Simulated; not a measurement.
**SrCa2 (Sr on 33 % of the Ca sites, one arrangement): spectral function in the small cell's zone**

Wanted: the spectral function A(k,E) of SrCa2 (Sr on 33 % of the Ca sites, one arrangement) along the parent's path.

Method: DFT, LDA, plane-wave PAW, default files, scalar-relativistic.

This is a report of a sequence of runs, with most program output left out.

The structure was built from a prototype and need not be the compound's stable phase.

## Step 1: The starting structure

It takes space group Cm (No. 8, monoclinic). The conventional cell has a = 15.202 Å, b = 4.104 Å, c = 9.781 Å, α = 90.00°, β = 105.51°, γ = 90.00°. Nearest to Sr lie 4 Sr at 4.10 Å and 8 Ca at 4.10 to 4.11 Å. Nearest to Ca lie 4 Sr at 4.10 Å and 8 Ca at 4.10 to 4.11 Å. Sr has 4 Sr at 4.10 Å and 8 Ca at 4.10 to 4.11 Å nearest. Ca has 7 Ca at 4.10 to 4.11 Å and 5 Sr at 4.11 Å nearest. Nearest to Ca lie 9 Ca at 4.10 to 4.11 Å and 3 Sr at 4.11 Å. Ca has 8 Ca at 4.10 to 4.11 Å and 4 Sr at 4.11 Å nearest. It derives from Ca. How the cell was made: substitutional alloy; site: Ca; solute: Sr; fraction 0.3333; sites picked by the rule 'clustered', which a small cell need not show; lattice typed at the start. Farther neighbours are not listed.

## Step 2: Relaxation

Atoms near a foreign or missing neighbour move off the ideal sites, so they are relaxed first.

input.yaml

```yaml
crystal:
  lattice:
    - [-2.051875, 3.5539517508, -6.71875]
    - [4.10375, 7.1079035016, 0.0]
    - [8.2075, 0.0, -6.71875]
  atoms:
    - { symbol: Sr, position: [0.3888888889, 0.4722222222, 0.8611111111] }
    - { symbol: Ca, position: [0.0555555555, 0.6388888889, 0.1944444445] }
    - { symbol: Sr, position: [0.3888888889, 0.9722222222, 0.8611111111] }
    - { symbol: Sr, position: [0.7222222222, 0.8055555555, 0.5277777778] }
    - { symbol: Ca, position: [0.0555555555, 0.1388888889, 0.1944444445] }
    - { symbol: Sr, position: [0.7222222222, 0.3055555556, 0.5277777778] }
    - { symbol: Ca, position: [0.9444444445, 0.3611111111, 0.8055555555] }
    - { symbol: Ca, position: [0.6111111111, 0.5277777778, 0.1388888889] }
    - { symbol: Ca, position: [0.9444444445, 0.8611111111, 0.8055555555] }
    - { symbol: Ca, position: [0.2777777778, 0.6944444444, 0.4722222222] }
    - { symbol: Ca, position: [0.6111111111, 0.0277777778, 0.1388888889] }
    - { symbol: Ca, position: [0.2777777778, 0.1944444444, 0.4722222222] }
kpoints:
  mp_grid: { grid: [4, 4, 4] }
scf:
  occupations: { method: fermi_dirac, width: 0.05 }
  n_extra_bands: 14
hamiltonian:
  xc: lda
  pseudopotentials: { kind: paw }
output:
  forces: true
relax:
  f_tol: 0.04
  max_steps: 40
```

The run is started by

```
$ dft run input.yaml --threads 8 --pin off --max-ram 12288MiB --backend cpu --events-out ev --progress --plain --runs-dir out
```

Elapsed: 31 s, on 8 threads of AMD EPYC 7B13 (Zen 3), shared host; peak memory 2.4 GiB.

Relaxation path:

| step | energy less that of the first step (eV) | largest force component (eV/Å) |
| --- | --- | --- |
| 1 | 0.0000 | 0.1171 |
| 2 | -0.0198 | 0.0592 |
| 3 | -0.0278 | 0.0076 |

The run keeps the 2 symmetry operations that it works with, so distortions that break them were not tested.

The atoms that moved most (Å):

| atom | dx | dy | dz | length |
| --- | --- | --- | --- | --- |
| Ca12 | -0.022 | 0.012 | 0.068 | 0.072 |
| Ca10 | -0.022 | 0.012 | 0.068 | 0.072 |
| Sr1 | 0.055 | -0.030 | -0.009 | 0.063 |
| Sr3 | 0.055 | -0.030 | -0.009 | 0.063 |
| Ca11 | -0.006 | 0.003 | -0.053 | 0.054 |
| Ca8 | -0.006 | 0.003 | -0.053 | 0.054 |
| Sr4 | -0.044 | 0.026 | 0.012 | 0.053 |
| Sr6 | -0.044 | 0.026 | 0.012 | 0.053 |

Numbers from this step:

```
free energy             : -27957.2464 eV
energy at zero smearing : -27957.1899 eV
smearing term TS        : 0.1128 eV
Fermi energy            : 4.452 eV
symmetry operations     : 2
```

The relaxation ends 2.3 meV an atom lower, with a largest force component of 0.0076 eV/Å.

## Step 3: Effective bands

The supercell folds the bands of 6 small cells together. Projecting each state on the small cell's wave vectors undoes that and gives the initial-state part of what angle-resolved photoemission maps, without matrix elements.

input.yaml

```yaml
crystal:
  lattice:
    - [-2.051875, 3.5539517508, -6.71875]
    - [4.10375, 7.1079035016, 0.0]
    - [8.2075, 0.0, -6.71875]
  atoms:
    - { symbol: Sr, position: [0.3839575485, 0.4705260315, 0.867380089] }
    - { symbol: Ca, position: [0.0564608932, 0.638941308, 0.1940748956] }
    - { symbol: Sr, position: [0.3839575485, 0.9705260315, 0.867380089] }
    - { symbol: Sr, position: [0.7257955173, 0.807439117, 0.5223664721] }
    - { symbol: Ca, position: [0.0564608932, 0.138941308, 0.1940748956] }
    - { symbol: Sr, position: [0.7257955173, 0.307439117, 0.5223664721] }
    - { symbol: Ca, position: [0.9433052429, 0.3596202982, 0.8088193187] }
    - { symbol: Ca, position: [0.6170540791, 0.5252346682, 0.1408561217] }
    - { symbol: Ca, position: [0.9433052429, 0.8596202982, 0.8088193187] }
    - { symbol: Ca, position: [0.2734267191, 0.6982385771, 0.4665031027] }
    - { symbol: Ca, position: [0.6170540791, 0.0252346682, 0.1408561217] }
    - { symbol: Ca, position: [0.2734267191, 0.1982385771, 0.4665031027] }
kpoints:
  mp_grid: { grid: [4, 4, 4] }
scf:
  occupations: { method: fermi_dirac, width: 0.05 }
  n_extra_bands: 29
hamiltonian:
  xc: lda
  pseudopotentials: { kind: paw }
output:
  forces: true
  stress: true
  efg: { contact_densities: true }
  dos:
    projected: true
    de: 0.05
    e_range: [-30, 12]
    method: { smearing: { sigma: 0.1, scheme: gaussian } }
  eigenstates:
    kpoints:
      - [0.0, 0.0, 0.0]
      - [0.0, 0.1, 0.1]
      - [0.0, 0.2, 0.2]
      - [0.0, 0.3, 0.3]
      - [0.0, 0.4, 0.4]
      - [0.0, 0.5, 0.5]
      # [... 36 more points ...]
      - [-0.2222225, 0.27777667, 0.22222167]
      - [-0.166667, 0.333332, 0.166666]
    e_range: [-9.0, 4.0]
    unfold: { supercell_matrix: [[0, 1, -1], [2, 2, 0], [2, 0, -1]] }
```

Wall time 55 s (8 threads); peak memory 3.5 GiB.

This step gave:

| Property | Result |
| --- | --- |
| pressure | -2.121 GPa |
| zero of energy | Fermi level |
| share of occupied states in no projected shell | 0.0559 of the occupied states in the window |
| DOS at the Fermi level | 12.72 states/eV/cell |

A(k,E), total over k along the path and E. Zero: Fermi level.

Ten even steps from '_' (0.00 eV⁻¹) to '@' (6.88 eV⁻¹), each cell a mean:
```
==----------======--::----==----==++**++++==::..____________
____::..::--::::--======--::::..____..======++========--____
______....______..........::________....__..::==::__..::==::
________--========--::==++::______....__________--------++@@
::::::------......--++--..----::::..______________..::::==--
____::..____::::----....____....__________________--==--..__
::..________::::..____..______..::..____________--..________
__________..____________..____________________--..__________
________..__________________________..____..--..____________
________..________________..__________::----..______________
____....____________________..______..::..__________________
..::..________________________........______________________
____________________________________________________________
____________________________________________________________
____________________________________________________________
____________________________________________________________
____________________________________________________________
____________________________________________________________
____________________________________________________________
____________________________________________________________
____________________________________________________________
____________________________________________________________
```
Columns: k along the path (Å⁻¹) from 0 to 4.28 (not evenly spaced); rows upwards: E (eV) from -8.7 to 1.99.

Peaks of A(k,E) at the labelled points: for each region the eleven nearest the zero at most, each over 6 % of that point's highest, and the highest may be left out; weight and spread sum the levels within three half widths or 0.3 eV, so near peaks share levels. Peaks of the spectral function:

| point | weight on | E (eV) | A (1/eV) | weight near the peak | rms spread of levels (eV) |
| --- | --- | --- | --- | --- | --- |
| Γ | total | -3.82 | 3.167 | 0.993 | 0 |
| Γ | total | -1.12 | 2.937 | 1.003 | 0.047 |
| Γ | total | -0.08 | 3.156 | 0.977 | 0 |
| M | total | -1.18 | 2.821 | 1.005 | 0.053 |
| M | total | -0.62 | 3.141 | 1.004 | 0.066 |
| M | total | 0.2 | 4.539 | 1.978 | 0.07 |
| M | total | 1.24 | 3.131 | 1.054 | 0.07 |
| M | total | 1.76 | 3.744 | 1.846 | 0.104 |
| M | total | 1.94 | 3.548 | 1.932 | 0.121 |
| K | total | -0.26 | 7.261 | 2.934 | 0.065 |
| K | total | 0.48 | 3.415 | 1.041 | 0.051 |
| K | total | 1.26 | 4.923 | 1.96 | 0.073 |
| K | total | 1.94 | 3.088 | 0.906 | 0 |
| A | total | -2.88 | 6.2 | 1.97 | 0.011 |
| A | total | 1.24 | 6.238 | 1.935 | 0.028 |
| A | total | 2.02 | 8.774 | 3.825 | 0.067 |
| L | total | -0.76 | 5.385 | 1.954 | 0.042 |
| L | total | 0.06 | 3.808 | 1.744 | 0.098 |
| L | total | 1.3 | 5.312 | 1.973 | 0.051 |
| H | total | 0.22 | 9.759 | 5.707 | 0.123 |
| H | total | 0.32 | 10.09 | 5.916 | 0.136 |

The DOS has structure finer than the step of the table below, so its rows give means over 1 eV, whole bins alone (the curve runs from -25.1 to 1.73 eV). Peaks (eV: height): total -23.2: 217, -18.4: 109, 0.3: 37.5; Ca 3d* 0.3: 24.5, 1.5: 23.6; Ca 4s -2.8: 2.85, -2.1: 4.73, -1.3: 6.29; Sr 4d* 0.3: 12.3, 1.5: 11.8; Sr 5s -2.1: 2.28, -1.2: 3.06, -0.7: 3.12.

* holds the states left over by the projection beside any projected weight of its own, shared among the starred shells. Table of DOS by E, zero at the Fermi level; means over each step; 7 of 9 lines; values in states/eV/cell:

| E (eV) | total | Ca 3d* | Ca 4s | Sr 4d* | Sr 5s | Sr 5p | Ca 4p |
| --- | --- | --- | --- | --- | --- | --- | --- |
| -24 | 0.0283 | 0 | 3.2e-5 | 0 | 2.3e-5 | 0 | 0 |
| -23 | 48.0 | 0 | 0.0415 | 0 | 0.0262 | 0 | 0 |
| -22 | 0 | 0 | 0 | 0 | 0 | 0 | 0 |
| -21 | 0 | 0 | 0 | 0 | 0 | 0 | 0 |
| -20 | 0 | 0 | 0 | 0 | 0 | 0 | 0 |
| -19 | 2.98 | 0 | 0.00737 | 0 | 0.00529 | 0 | 2.3e-4 |
| -18 | 21.0 | 0 | 0.0400 | 0 | 0.0223 | 0 | 0.00150 |
| -17 | 0 | 0 | 0 | 0 | 0 | 0 | 0 |
| -16 | 0 | 0 | 0 | 0 | 0 | 0 | 0 |
| -15 | 0 | 0 | 0 | 0 | 0 | 0 | 0 |
| -14 | 0 | 0 | 0 | 0 | 0 | 0 | 0 |
| -13 | 0 | 0 | 0 | 0 | 0 | 0 | 0 |
| -12 | 0 | 0 | 0 | 0 | 0 | 0 | 0 |
| -11 | 0 | 0 | 0 | 0 | 0 | 0 | 0 |
| -10 | 0 | 0 | 0 | 0 | 0 | 0 | 0 |
| -9 | 0 | 0 | 0 | 0 | 0 | 0 | 0 |
| -8 | 0 | 0 | 0 | 0 | 0 | 0 | 0 |
| -7 | 0 | 0 | 0 | 0 | 0 | 0 | 0 |
| -6 | 0 | 0 | 0 | 0 | 0 | 0 | 0 |
| -5 | 0 | 0 | 0 | 0 | 0 | 0 | 0 |
| -4 | 0.406 | 4.9e-4 | 0.266 | 2.5e-4 | 0.139 | 6.8e-4 | 5.8e-4 |
| -3 | 3.02 | 0.0164 | 2.01 | 0.00822 | 0.955 | 0.0144 | 0.0128 |
| -2 | 5.39 | 0.157 | 3.49 | 0.0786 | 1.61 | 0.0282 | 0.0264 |
| -1 | 9.44 | 1.25 | 4.93 | 0.624 | 2.59 | 0.0233 | 0.0209 |
| 0 | 19.4 | 11.0 | 1.86 | 5.51 | 1.04 | 0.00562 | 0.00439 |
| 1 | 21.3 | 13.9 | 0.265 | 6.96 | 0.131 | 0.00127 | 9.0e-4 |

Simulated valence spectra by photon energy, shown to 13 eV, since a deeper line would dwarf them at some energies; the 100 % can be that line's tail at the edge; this run's widths, added to any smearing of the DOS itself: Gaussian 0.15 eV, Lorentzian 0.2 eV plus 0.08 an eV of depth. Intensity against binding energy, zero at the Fermi level; values in % of the maximum within 13 eV:

| binding energy (eV) | 21.2 eV | 100 eV | 150 eV | 1486.7 eV | 5950 eV |
| --- | --- | --- | --- | --- | --- |
| -1.0 | 2.08 | 2.97 | 3.78 | 6.90 | 4.60 |
| -0.5 | 5.89 | 6.85 | 7.69 | 10.6 | 7.54 |
| 0.0 | 69.5 | 68.9 | 68.4 | 53.2 | 36.0 |
| 0.5 | 68.7 | 74.1 | 77.0 | 97.4 | 87.3 |
| 1.0 | 34.5 | 43.7 | 49.0 | 96.1 | 95.8 |
| 1.5 | 16.6 | 25.7 | 31.1 | 80.2 | 83.1 |
| 2.0 | 8.36 | 16.6 | 21.7 | 66.9 | 70.1 |
| 2.5 | 4.44 | 10.8 | 14.9 | 49.6 | 51.4 |
| 3.0 | 2.76 | 8.02 | 11.5 | 40.0 | 40.8 |
| 3.5 | 1.52 | 5.03 | 7.53 | 25.7 | 24.8 |
| 4.0 | 0.690 | 2.66 | 4.31 | 13.3 | 10.6 |
| 4.5 | 0.402 | 1.97 | 3.41 | 9.93 | 6.55 |
| 5.0 | 0.286 | 1.79 | 3.24 | 9.32 | 5.60 |
| 5.5 | 0.219 | 1.75 | 3.24 | 9.35 | 5.33 |
| 6.0 | 0.174 | 1.76 | 3.32 | 9.66 | 5.33 |
| 6.5 | 0.142 | 1.80 | 3.45 | 10.1 | 5.49 |
| 7.0 | 0.119 | 1.87 | 3.62 | 10.7 | 5.76 |
| 7.5 | 0.101 | 1.96 | 3.83 | 11.5 | 6.12 |
| 8.0 | 0.0870 | 2.06 | 4.07 | 12.4 | 6.57 |
| 8.5 | 0.0758 | 2.19 | 4.34 | 13.4 | 7.11 |
| 9.0 | 0.0666 | 2.34 | 4.65 | 14.6 | 7.75 |
| 9.5 | 0.0590 | 2.51 | 5.01 | 15.9 | 8.51 |
| 10.0 | 0.0526 | 2.70 | 5.42 | 17.6 | 9.42 |
| 10.5 | 0.0472 | 2.92 | 5.89 | 19.5 | 10.5 |
| 11.0 | 0.0427 | 3.18 | 6.43 | 21.7 | 11.8 |
| 11.5 | - | 3.48 | 7.06 | 24.4 | 13.4 |
| 12.0 | - | 3.83 | 7.80 | 27.7 | 15.4 |
| 12.5 | - | 4.25 | 8.68 | 31.8 | 17.8 |

Maxima picked by a test of local sharpness, so broad peaks and shoulders can be missing; peaks within 0.45 eV of a curve's cut are left out. Valence peaks, by row:

| photon energy (eV) | binding energy (eV) | height (% of the maximum within 13 eV) | main shell | its share (%) |
| --- | --- | --- | --- | --- |
| 21.2 | 0.15 | 100 | Ca 3d* | 69.51 |
| 100 | 23.2 | 361.4 | Ca 3p | 99.63 |
| 100 | 18.45 | 59.53 | Sr 4p | 72.49 |
| 100 | 0.2 | 100 | Ca 3d* | 87.14 |
| 150 | 23.2 | 705.1 | Ca 3p | 99.54 |
| 150 | 18.4 | 137.4 | Sr 4p | 77.26 |
| 150 | 0.2 | 100 | Ca 3d* | 73.94 |
| 1487 | 23.2 | 1116 | Ca 3p | 97.11 |
| 1487 | 18.4 | 1125 | Sr 4p | 95.69 |
| 1487 | 2 | 67.08 | Ca 4s | 61.52 |
| 1487 | 1.15 | 97.9 | Ca 4s | 58.8 |
| 1487 | 0.7 | 100 | Ca 4s | 51.34 |
| 5950 | 23.2 | 308.8 | Ca 3p | 92.72 |
| 5950 | 18.4 | 759.8 | Sr 4p | 98.27 |
| 5950 | 2.05 | 70.34 | Ca 4s | 56.56 |
| 5950 | 1.2 | 100 | Ca 4s | 55.75 |
| 5950 | 0.75 | 96.17 | Ca 4s | 52.45 |

Window up to 1.7 eV. Shell moments, by row:

| element | shell | occupied states an atom | centre of occupied part (eV) | rms width of occupied part (eV) | centre up to the window's top (eV) | rms width up to the window's top (eV) |
| --- | --- | --- | --- | --- | --- | --- |
| Sr | 5s | 1.561 | -1.671 | 2.02 | -1.533 | 2.052 |
| Sr | 4p | 5.98 | -18.38 | 0.09038 | -18.38 | 0.09038 |
| Ca | 4s | 1.544 | -1.707 | 1.865 | -1.568 | 1.909 |
| Ca | 3p | 5.991 | -23.2 | 0.0801 | -23.2 | 0.0801 |
| Sr | 4d* | 0.4469 | -0.5211 | 0.4949 | 0.7785 | 0.7058 |
| Ca | 3d* | 0.4469 | -0.5211 | 0.4949 | 0.7785 | 0.7058 |

Recipe: projected DOS times atomic cross section and asymmetry factor (unpolarised light, 90° from the beam), occupied states only, Fermi edge at 77 K, a Lorentzian width of 0.2 eV growing by 0.08 eV per eV of binding energy, and a resolution of 0.15 eV. Curves are cut 10 eV under the photon energy, above any shell that the free atom's threshold puts out of reach, or at the lower edge of the window: 11.2 eV at 21.2 eV, 25.1 eV at 100 eV, 25.1 eV at 150 eV, 25.1 eV at 1486.7 eV and 25.1 eV at 5950 eV. A star in tables and legends marks shells that hold the states left over by the projection (5.6 % of the filled ones), a stand-in for orbitals that the files don't project on. Matrix elements of the solid and inelastic losses aren't modelled, nor non-dipole terms, which matter above 3 keV.

How the area divides among the shells (%):

| shell | 21.2 eV | 100 eV | 150 eV | 1486.7 eV | 5950 eV |
| --- | --- | --- | --- | --- | --- |
| Sr 5s | 1.4 | 0.7 | 0.5 | 1.1 | 3.5 |
| Sr 4p | 0.0 | 8.3 | 10.6 | 43.7 | 62.9 |
| Ca 4s | 7.7 | 2.2 | 1.6 | 2.3 | 4.7 |
| Ca 3p | 0.0 | 81.9 | 83.8 | 52.3 | 28.7 |
| Sr 4d* | 26.4 | 0.2 | 0.5 | 0.4 | 0.1 |
| Ca 3d* | 64.5 | 6.7 | 3.0 | 0.1 | 0.0 |

Cross sections used, in Mb an electron:

| shell | 21.2 eV | 100 eV | 150 eV | 1486.7 eV | 5950 eV |
| --- | --- | --- | --- | --- | --- |
| Sr 5s | 0.031 | 0.011 | 0.0066 | 1.6e-4 | 1.0e-5 |
| Sr 4p | - | 0.056 | 0.046 | 0.0018 | 5.6e-5 |
| Ca 4s | 0.084 | 0.018 | 0.010 | 1.7e-4 | 6.9e-6 |
| Ca 3p | - | 0.22 | 0.16 | 0.0011 | 1.5e-5 |
| Sr 4d* | 2.5 | 0.023 | 0.028 | 2.4e-4 | 1.8e-6 |
| Ca 3d* | 3.3 | 0.23 | 0.075 | 3.2e-5 | 9.2e-8 |

States with weight above 0.08 nearest the zero at Γ of the zone, within the window kept, -3.8 to 2.0 eV (levels that the program groups as degenerate share a row):

| E (eV) | weight, total |
| --- | --- |
| -3.82 | 0.99 |
| -1.13 | 0.80 |
| -1.07 | 0.09 |
| -0.98 | 0.11 |
| -0.09 | 0.98 |
| 2.02 | 0.95 |

States with weight above 0.08 nearest the zero at M of the zone, within the window kept, -3.8 to 2.0 eV (levels that the program groups as degenerate share a row):

| E (eV) | weight, total |
| --- | --- |
| -1.20 | 0.49 |
| -1.18 | 0.23 |
| -1.08 | 0.28 |
| -0.62 | 0.90 |
| 0.15 | 0.68 |
| 0.19 | 0.33 |
| 0.29 | 0.79 |
| 0.34 | 0.17 |
| 1.25 | 0.83 |
| 1.35 | 0.10 |

States with weight above 0.08 nearest the zero at K of the zone, within the window kept, -3.8 to 2.0 eV (levels that the program groups as degenerate share a row):

| E (eV) | weight, total |
| --- | --- |
| -0.30 | 0.99 |
| -0.26 | 0.97 |
| -0.14 | 0.98 |
| 0.48 | 0.94 |
| 1.22 | 0.93 |
| 1.30 | 0.65 |
| 1.39 | 0.31 |
| 1.95 | 0.91 |

States with weight above 0.08 nearest the zero at A of the zone, within the window kept, -3.8 to 2.0 eV (levels that the program groups as degenerate share a row):

| E (eV) | weight, total |
| --- | --- |
| -2.89 | 0.98 |
| -2.87 | 0.99 |
| 1.23 | 0.95 |
| 1.24 | 0.96 |
| 1.97 | 0.92 |
| 1.99 | 0.97 |

The largest force component on a free atom is 0.008 eV/Å, so the atoms are at rest for these settings too. At the Fermi level the DOS is 12.72 states/eV a cell.

(Part 1 of 2 ends here.)

[Logs are printed without paths, hosts, clocks, repeated set-up lines and the standing remarks that a program may print on its own settings, such as how far it seeks lower states.]

[Hosts, paths, dates, database ids (printed as entryN), source tags and the programs' standing remarks are cut or masked in the printed files.]

[Maps of the electrostatic potential energy from the program leave out the sawtooth potential of an applied field or a dipole correction, so their vacuum need not be flat; work functions include it.]
